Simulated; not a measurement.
# Simulated STM of Hf2NF2 MXene, 2 layers, AA, part 2 of 3

Aim: Tersoff-Hamann images and vacuum spectra of Hf2NF2 MXene, 2 layers, AA.

Plane-wave DFT, LDA, built-in PAW (the session's first sound run).

So far. Step 2 (Relaxing the slab): The lattice constant a goes from 3.217 to 3.199 Å.

### 3. Images and spectra

This step: plane-wave DFT, LDA, built-in PAW; Tersoff-Hamann images.

In the Tersoff-Hamann model the current follows the density of the states between the Fermi level and the bias, at the tip's place. That density is a faint tail, so the mesh is dense, empty bands are added and converged tightly, and narrow windows give the spectrum.

The cell differs from the one that the last finished run ended in (c 55.168 → 28.656 Å).

input.yaml

```yaml
crystal:
  lattice:
    - [3.1988166764, 0.0, 0.0]
    - [-1.5994083382, 2.7702565038, 0.0]
    - [0.0, 0.0, 28.6563516559]
  atoms:
    - { symbol: F, position: [0.3333333333, 0.6666666667, 0.2966183589] }
    - { symbol: Hf, position: [0.6666666667, 0.3333333333, 0.3419372889] }
    - { symbol: "N", position: [0.0, 0.0, 0.3814132938] }
    - { symbol: Hf, position: [0.3333333333, 0.6666666667, 0.4209667058] }
    - { symbol: F, position: [0.6666666667, 0.3333333333, 0.4659907144] }
    - { symbol: F, position: [0.3333333333, 0.6666666667, 0.5340092678] }
    - { symbol: Hf, position: [0.6666666667, 0.3333333333, 0.5790332755] }
    - { symbol: "N", position: [0.0, 0.0, 0.6185866899] }
    - { symbol: Hf, position: [0.3333333333, 0.6666666667, 0.6580626993] }
    - { symbol: F, position: [0.6666666667, 0.3333333333, 0.7033816411] }
kpoints:
  mp_grid: { grid: [24, 24, 1] }
hamiltonian:
  xc: lda
scf:
  occupations: { method: fermi_dirac, width: 0.05 }
  convergence: { dr2_threshold: 1.0e-09 }
  n_extra_bands: 18
efield:
  axis: 3
  dipole_correction: true
  ramp_position: 0.97
  ramp_width: 0.06
output:
  band_densities:
    - { e_range: [-0.8, 0] }
    - { e_range: [-2.0, 0] }
    - { e_range: [-3.0, 0] }
    - { e_range: [0, 0.8] }
    - { e_range: [0, 2.0] }
    - { e_range: [0, 3.0] }
    - { e_range: [-3.0, -2.8] }
    - { e_range: [-2.8, -2.6] }
    - { e_range: [-2.6, -2.4] }
    - { e_range: [-2.4, -2.2] }
    - { e_range: [-2.2, -2.0] }
    - { e_range: [-2.0, -1.8] }
    - { e_range: [-1.8, -1.6] }
    - { e_range: [-1.6, -1.4] }
    - { e_range: [-1.4, -1.2] }
    - { e_range: [-1.2, -1.0] }
    - { e_range: [-1.0, -0.8] }
    - { e_range: [-0.8, -0.6] }
    - { e_range: [-0.6, -0.4] }
    - { e_range: [-0.4, -0.2] }
    - { e_range: [-0.2, 0.0] }
    - { e_range: [0.0, 0.2] }
    - { e_range: [0.2, 0.4] }
    - { e_range: [0.4, 0.6] }
    - { e_range: [0.6, 0.8] }
    - { e_range: [0.8, 1.0] }
    - { e_range: [1.0, 1.2] }
    - { e_range: [1.2, 1.4] }
    - { e_range: [1.4, 1.6] }
    - { e_range: [1.6, 1.8] }
    - { e_range: [1.8, 2.0] }
    - { e_range: [2.0, 2.2] }
    - { e_range: [2.2, 2.4] }
    - { e_range: [2.4, 2.6] }
    - { e_range: [2.6, 2.8] }
    - { e_range: [2.8, 3.0] }
  band_residual_tolerance: 0.0001
  dos: { projected: true, e_range: [-5, 4] }
  write_potential: true
  write_density: true
  volumetric_format: npy
basis:
  ecutwfc: "600 eV"
```

Started as:

```bash
$ dft run input.yaml --threads 4 --pin off --max-ram 6144MiB --backend cpu --events-out ev --progress --plain --runs-dir out
```

Numbers of over 12 decimals in the logs are rounded to 6 here.

The log of the run:

```text
[...]
Crystal: 10 atoms, lattice volume = 253.939 Å³
Basis set: ecut = 600 eV, 8491 PW (Γ)
Bands: 89, of which v1, the nominal top of the filled ones, is band 71 counted from 1 (70 counted from 0)
Symmetry: 6 space group operations
k-points: 61 of 576 (time reversal used)
[...]
SCF iter   1: F=—  HF=-65843.599245 eV  |F-HF|=—  |Δ(HF+E_count)|=         —  Δρ=8.60e-3  dr2=1.72e-1  ethr=1.77e-3  p=-0.000 e·Å  D=-5.88e-8 V/Å  ΔV_dip=0.00 eV  dr2_dipole=7.92e-7  V_vac-E_F(+/−)=3.44/3.44 eV  ⟨swp⟩=7.3  Hψ=21774  notcnv=0  defer=329
efield: sawtooth ramp at fractional position 0.9700 (set: `efield.ramp_position`, or a place that a band, a saddle search or an elastic batch's reference lends), width 0.0600; the density the first Hamiltonian is built on has a dipole p = -0.000 e·Å; the dipole correction subtracts the counter field D = -5.88e-8 V/Å, which shifts the + side's vacuum level by +0.00 eV against the − side's; the planar-averaged density in the ramp window peaks in size at 3.6e-5 e/Å³
[...]
SCF iter   2: F=—  HF=-65843.592737 eV  |F-HF|=—  |Δ(HF+E_count)|=   6.51e-3  Δρ=7.59e-3  dr2=9.18e-2  ethr=1.21e-4  p=-0.000 e·Å  D=-1.45e-5 V/Å  ΔV_dip=0.00 eV  dr2_dipole=7.01e-7  V_vac-E_F(+/−)=3.36/3.36 eV  ⟨swp⟩=3.0  Hψ=11285  notcnv=0  defer=546
[...]
SCF iter   9: F=-65843.567004 eV  HF=-65843.567004 eV  |F-HF|=4.37e-11  |Δ(HF+E_count)|=   2.94e-9  Δρ=6.64e-7  dr2=8.05e-10  ethr=1.00e-12  p=-0.000 e·Å  D=-7.02e-8 V/Å  ΔV_dip=0.00 eV  dr2_dipole=1.17e-14  V_vac-E_F(+/−)=3.27/3.27 eV  ⟨swp⟩=18.7  Hψ=26408  notcnv=0
SCF 1 converged in 9 iterations: F = -65843.567004 eV  dr2 = 8.05e-10
[...]
NSCF: frozen V_eff on 28 k-points
efield: sawtooth ramp at fractional position 0.9700 (kept from the solve that this one continues, or follows in the run), width 0.0600; the density the first Hamiltonian is built on has a dipole p = -0.000 e·Å; the dipole correction subtracts the counter field D = -7.02e-8 V/Å, which shifts the + side's vacuum level by +0.00 eV against the − side's; the planar-averaged density in the ramp window peaks in size at 4.2e-8 e/Å³
[...]
SCF converged after 9 iterations
Free energy (F): -65843.567004 eV
[...]
Internal energy: -65843.547335 eV  (E = F + TS)
E sigma→0 (E₀):  -65843.557170 eV
Entropy (-TS):   -0.019669 eV (-1.967 meV/atom)
Fermi energy:    7.342412 eV
Dipole field:    D = -0.000000 V/Å  (p = -0.000000 e·Å, saw-weighted, corrected)
Work function:   Φ+ = 3.2656 eV   Φ− = 3.2655 eV
Levels:          The Fermi level and band energies are counted from a zero that moves with the ramp; work functions are not
[...]
--- Band table (eV; the first three rows and the last of 61) ---
  k-point 0: bands = [... 67 lower, 1.4157, 6.7171, 6.7171, 6.7334, 6.7334, 7.2922, 7.4886, 7.7937, ... 14 higher]
  k-point 1: bands = [... 67 lower, 1.4065, 6.6150, 6.6362, 6.7594, 6.7762, 7.3711, 7.5107, 7.7847, ... 14 higher]
  k-point 2: bands = [... 67 lower, 1.3812, 6.3717, 6.3992, 6.8849, 6.9028, 7.5456, 7.5782, 7.7642, ... 14 higher]
  k-point 60: bands = [... 67 lower, 1.1931, 7.0974, 7.1141, 7.2355, 7.2355, 7.3564, 7.3564, 9.7343, ... 14 higher]
--- Band densities, each state counted as filled ---
  window                                       electrons  max residual (eV)  cut levels
  e_range: [-0.8, 0]                            1.920139             3.7e-6           0
  e_range: [-2, 0]                              4.003472             3.7e-6           0
  e_range: [-3, 0]                              5.649306             3.7e-6           0
  e_range: [0, 0.8]                             2.190972             4.6e-5           0
  e_range: [0, 2]                               7.447917             4.6e-5           0
  e_range: [0, 3]                              16.434028             3.5e-5           0
  e_range: [-3, -2.8]                           0.291667             2.9e-6           0
  e_range: [-2.8, -2.6]                         0.312500             1.2e-6           0
  e_range: [-2.6, -2.4]                         0.333333             1.3e-6           0
  e_range: [-2.4, -2.2]                         0.333333             1.2e-6           0
  e_range: [-2.2, -2]                           0.375000             1.4e-6           0
  e_range: [-2, -1.8]                           0.375000             1.2e-6           0
  e_range: [-1.8, -1.6]                         0.687500             1.4e-6           0
  e_range: [-1.6, -1.4]                         0.229167             1.3e-6           0
  e_range: [-1.4, -1.2]                         0.333333             1.5e-6           0
  e_range: [-1.2, -1]                           0.125000             1.4e-6           0
  e_range: [-1, -0.8]                           0.333333             3.1e-6           0
  e_range: [-0.8, -0.6]                         0.451389             3.0e-6           0
  e_range: [-0.6, -0.4]                         0.645833             2.0e-6           0
  e_range: [-0.4, -0.2]                         0.388889             1.9e-6           0
  e_range: [-0.2, 0]                            0.434028             3.7e-6           0
  e_range: [0, 0.2]                             0.371528             4.6e-5           0
  e_range: [0.2, 0.4]                           0.625000             3.2e-5           0
  e_range: [0.4, 0.6]                           0.694444             3.3e-5           0
  e_range: [0.6, 0.8]                           0.500000             2.8e-5           0
  e_range: [0.8, 1]                             0.357639             3.3e-5           0
  e_range: [1, 1.2]                             0.833333             3.5e-5           0
  e_range: [1.2, 1.4]                           0.732639             3.3e-5           0
  e_range: [1.4, 1.6]                           0.750000             3.2e-5           0
  e_range: [1.6, 1.8]                           1.104167             3.2e-5           0
  e_range: [1.8, 2]                             1.479167             3.4e-5           0
  e_range: [2, 2.2]                             1.666667             3.5e-5           0
  e_range: [2.2, 2.4]                           2.486111             3.0e-5           0
  e_range: [2.4, 2.6]                           1.968750             3.4e-5           0
  e_range: [2.6, 2.8]                           1.291667             2.7e-5           0
  e_range: [2.8, 3]                             1.572917             3.2e-5           0
```

Elapsed: 2.6 min, on 4 threads of Arm Neoverse V1, shared host; peak memory 2.7 GiB; 10 min of CPU time.

This step gave:

```yaml
energy_at_zero_smearing: -65843.5572 eV
work_function_upper_face: 3.266 eV
dipole_along_the_normal: -2.80e-7 e·Å
decay_constant_at_minus_0p8_v: 1.036 Å⁻¹
decay_constant_at_minus_2_v: 1.108 Å⁻¹
decay_constant_at_minus_3_v: 1.150 Å⁻¹
decay_constant_at_plus_0p8_v: 0.8426 Å⁻¹
decay_constant_at_plus_2_v: 0.8040 Å⁻¹
```

Tip height over the top atom over a1 and a2. Constant current at the density 1.298e-06 e/Å^3, sample bias -0.8 V.

Values in Å, 12 rows by 16 columns, each cell a mean:
```
2.84 2.86 2.89 2.93 2.97 2.99 3.02 3.02 3.02 3.01 2.98 2.95 2.92 2.88 2.85 2.83
2.88 2.90 2.93 2.96 2.98 3.00 3.01 3.01 3.01 2.99 2.97 2.94 2.91 2.89 2.87 2.87
2.93 2.95 2.97 2.98 3.00 3.01 3.01 3.01 3.00 2.98 2.97 2.95 2.94 2.92 2.92 2.92
2.98 2.99 3.00 3.00 3.01 3.01 3.01 3.01 3.00 2.99 2.99 2.98 2.98 2.98 2.98 2.98
3.02 3.02 3.01 3.01 3.01 3.01 3.01 3.01 3.02 3.02 3.02 3.03 3.03 3.03 3.03 3.02
3.03 3.02 3.01 3.00 3.00 3.00 3.01 3.02 3.04 3.05 3.06 3.07 3.07 3.07 3.06 3.05
3.03 3.01 2.99 2.99 2.99 3.00 3.02 3.04 3.06 3.08 3.09 3.09 3.09 3.08 3.07 3.05
3.00 2.98 2.96 2.96 2.97 2.99 3.02 3.05 3.07 3.09 3.10 3.11 3.10 3.08 3.06 3.03
2.95 2.93 2.92 2.93 2.96 2.99 3.03 3.06 3.08 3.10 3.10 3.10 3.08 3.06 3.02 2.99
2.90 2.89 2.89 2.91 2.95 2.99 3.03 3.06 3.08 3.09 3.09 3.07 3.05 3.01 2.97 2.93
2.85 2.85 2.87 2.90 2.95 2.99 3.03 3.05 3.07 3.07 3.06 3.03 3.00 2.96 2.92 2.88
2.83 2.84 2.87 2.91 2.95 2.99 3.02 3.04 3.04 3.04 3.02 2.99 2.95 2.91 2.87 2.84
```
Columns: a1 from 0 to 0.963; rows upwards: a2 from 0 to 0.963.

Tip height over the top atom over a1 and a2. Constant current at the density 5.521e-08 e/Å^3, sample bias -0.8 V.

Ten even steps from '_' (4.471 Å) to '@' (4.530 Å):
```
________..::::--====++++++**++++++====--::::..________
______....::----====++++++++++++====----::....________
____....::::----====++++++++++====----::::....________
......::::----======++++++++======----::::............
..::::::------======++++++======------::::::..........
::::--------========++++========--------::::::::::::::
--------============++============--------------------
==================++++========================--======
================++++++================================
++++++++++++++++++++++++++++++++++++++++++++++++++++++
++++++++++++++======++++++++++++++********************
**++++++++++========++++++++++******##############****
****++++++==========++++++******########%%%%########**
**++++++============++++++****####%%%%%%%%%%%%%%####**
**++++==============++++****####%%%%@@@@@@@@%%%%####**
++++======----======++++**####%%%%@@@@@@@@@@%%%%####**
++====----------====++****##%%%%@@@@@@@@@@@@%%%%##****
====------------====++**####%%@@@@@@@@@@@@@@%%####**++
==----::::::----====++**####%%@@@@@@@@@@@@%%####**++==
--::::::::::::--====++**##%%%%@@@@@@@@@@%%%%##**++====
::::......::::--====++**##%%%%@@@@@@@@%%%%##**++====--
............::--====++**####%%%%%%%%%%####**++====--::
..______....::----==++**####%%%%%%%%####**++==----::..
________....::--====++**##############**++====--::....
________....::--====++****########****++====--::....__
________....::--====++**************++====--::....____
________....::--====++++********++++====--::....______
```
Columns: a1 from 0 to 0.963; rows upwards: a2 from 0 to 0.963.

Tip height over the top atom over a1 and a2. Constant current at the density 2.093e-06 e/Å^3, sample bias -2 V.

Ten even steps from '0' (2.82 Å) to '9' (3.14 Å):
```
000112344556666655443211000
001122344555555554432211000
111223344455555444332211100
112233344455554443332211111
222333444444444443332222222
333334444444444443333333333
444444444444444444444444444
444444444444444444444455544
555444444444444455555555555
655554444444455556666666666
665554444444555666777777776
665554444445556677778887777
665554444455566778888888877
665544444455667788899988877
665444444456677889999998877
655444444556778899999998877
654433344566788999999998876
544333344567788999999988776
443333344567789999999987765
432222344567889999999887654
322222344567889999998876544
211112345567888999888765543
111112345567788888877655432
100112345567788888776554321
000012344567777777765443210
000012344566777776654432100
000112344566666666544321100
```
Columns: a1 from 0 to 0.963; rows upwards: a2 from 0 to 0.963.

Tip height over the top atom over a1 and a2. Constant current at the density 7.648e-08 e/Å^3, sample bias -3 V.

Ten even steps from '_' (4.476 Å) to '@' (4.541 Å):
```
__________....::::------------------::::....__________
________......::::::------------::::::......__________
________........::::::::::::::::::........____________
____................::::::::................__________
......................................................
......................................................
::::::..............................::::::::::::::::::
--::::::........................::::::----------------
----::::......................::::------============--
------::::................::::------====++++++++++====
==----::::..............::::----====++++********++++==
==----::::............::::----==++++****######****++++
==----::::..........::::----==++****############****++
==----::............::----==++**####%%%%%%%%%%####**++
==----::..........::----==++**####%%%%@@@@%%%%####**++
==--::::........::::--==++**####%%@@@@@@@@@@%%####**++
----::..........::----==++**##%%@@@@@@@@@@@@%%##**++==
--::::........::::--==++**##%%%%@@@@@@@@@@%%%%##**++==
--::..........::----==++**##%%@@@@@@@@@@@@%%##**++==--
::............::--==++**####%%@@@@@@@@@@%%####**++==--
......__......::--==++**####%%%%@@@@%%%%####**++==--::
..________....::--==++**####%%%%%%%%%%####**++==--::..
__________....::--==++****############****++==--::....
__________....::--==++++****######****++++==--::....__
__________....::--====++++********++++====--::....____
__________....::----====++++++++++====----::....______
__________....::------============------::....________
```
Columns: a1 from 0 to 0.963; rows upwards: a2 from 0 to 0.963.

Density over a1 and a2. Constant height 4.5 Å over the top atom, sample bias -2 V.

Values in units of 1e-8 e/Å³, 12 rows by 16 columns, each cell a mean:
```
6.7 6.7 6.8 6.8 6.9 7.0 7.0 7.1 7.1 7.0 7.0 6.9 6.8 6.7 6.7 6.7
6.7 6.8 6.8 6.9 6.9 6.9 7.0 7.0 7.0 6.9 6.9 6.8 6.8 6.8 6.7 6.7
6.9 6.9 6.9 6.9 6.9 6.9 6.9 6.9 6.9 6.9 6.9 6.9 6.9 6.9 6.9 6.9
7.0 7.0 6.9 6.9 6.9 6.9 6.9 6.9 6.9 7.0 7.0 7.0 7.0 7.0 7.0 7.0
7.1 7.0 7.0 6.9 6.9 6.9 6.9 7.0 7.0 7.1 7.2 7.2 7.2 7.2 7.2 7.2
7.1 7.1 7.0 6.9 6.9 6.9 7.0 7.1 7.2 7.3 7.3 7.4 7.4 7.4 7.3 7.3
7.1 7.0 6.9 6.9 6.9 7.0 7.1 7.2 7.3 7.4 7.5 7.6 7.6 7.5 7.4 7.3
7.0 6.9 6.9 6.9 6.9 7.0 7.1 7.3 7.4 7.6 7.6 7.6 7.6 7.5 7.3 7.2
6.9 6.8 6.8 6.8 6.9 7.0 7.2 7.4 7.5 7.6 7.6 7.6 7.5 7.3 7.2 7.0
6.8 6.7 6.8 6.8 6.9 7.1 7.2 7.4 7.5 7.5 7.5 7.4 7.3 7.2 7.0 6.9
6.7 6.7 6.7 6.8 6.9 7.1 7.2 7.3 7.4 7.4 7.3 7.2 7.1 7.0 6.8 6.8
6.6 6.7 6.7 6.8 6.9 7.0 7.1 7.2 7.2 7.2 7.1 7.0 6.9 6.8 6.7 6.7
```
Columns: a1 from 0 to 0.963; rows upwards: a2 from 0 to 0.963.

Local density of states 4 A over the top atom against energy, zero at the Fermi level; values in e/(Å³ eV):

| energy (eV) | mean over the cell | over F (atom 10) | over Hf (atom 9) | over N (atom 8) |
| --- | --- | --- | --- | --- |
| -2.90 | 1.4e-8 | 1.9e-8 | 8.3e-9 | 1.5e-8 |
| -2.50 | 2.5e-8 | 3.3e-8 | 1.8e-8 | 2.5e-8 |
| -2.10 | 3.8e-8 | 5.1e-8 | 2.8e-8 | 3.5e-8 |
| -1.70 | 1.1e-7 | 1.4e-7 | 8.5e-8 | 9.6e-8 |
| -1.30 | 2.3e-8 | 3.8e-8 | 1.5e-8 | 1.6e-8 |
| -0.90 | 5.2e-8 | 4.7e-8 | 6.3e-8 | 4.7e-8 |
| -0.50 | 9.7e-8 | 1.1e-7 | 1.0e-7 | 8.2e-8 |
| -0.10 | 5.3e-7 | 5.8e-7 | 5.3e-7 | 5.0e-7 |
| 0.10 | 6.5e-6 | 6.5e-6 | 6.6e-6 | 6.5e-6 |
| 0.50 | 2.4e-5 | 2.4e-5 | 2.4e-5 | 2.4e-5 |
| 0.90 | 5.9e-5 | 5.9e-5 | 5.9e-5 | 5.9e-5 |
| 1.30 | 2.2e-4 | 2.2e-4 | 2.2e-4 | 2.2e-4 |
| 1.70 | 8.5e-5 | 8.5e-5 | 8.5e-5 | 8.4e-5 |
| 2.10 | 1.4e-4 | 1.3e-4 | 1.4e-4 | 1.3e-4 |
| 2.50 | 2.8e-4 | 2.8e-4 | 2.9e-4 | 2.8e-4 |
| 2.90 | 6.6e-4 | 6.6e-4 | 6.6e-4 | 6.6e-4 |

States from -0.8 to 0 eV. The planar mean of the window's density by height over the top atom:

| height over the top atom (Å) | planar mean of the window's density (e/Å³) |
| --- | --- |
| 1.50 | 5.5e-5 |
| 1.75 | 2.7e-5 |
| 2.00 | 1.4e-5 |
| 2.25 | 7.5e-6 |
| 2.50 | 4.1e-6 |
| 2.75 | 2.3e-6 |
| 3.00 | 1.3e-6 |
| 3.25 | 7.5e-7 |
| 3.50 | 4.4e-7 |
| 3.75 | 2.6e-7 |
| 4.00 | 1.5e-7 |
| 4.25 | 9.1e-8 |
| 4.50 | 5.5e-8 |
| 4.75 | 3.4e-8 |
| 5.00 | 2.0e-8 |
| 5.25 | 1.3e-8 |
| 5.50 | 7.8e-9 |
| 5.75 | 4.8e-9 |
| 6.00 | 3.0e-9 |
| 6.25 | 1.9e-9 |
| 6.50 | 1.2e-9 |
| 6.75 | 7.5e-10 |
| 7.00 | 4.9e-10 |

(Part 2 of 3 ends here.)

[Logs are printed without paths, hosts, clocks, repeated set-up lines and the standing remarks that a program may print on its own settings, such as how far it seeks lower states.]

[Hosts, paths, dates, database ids (printed as entryN), source tags and the programs' standing remarks are cut or masked in the printed files.]
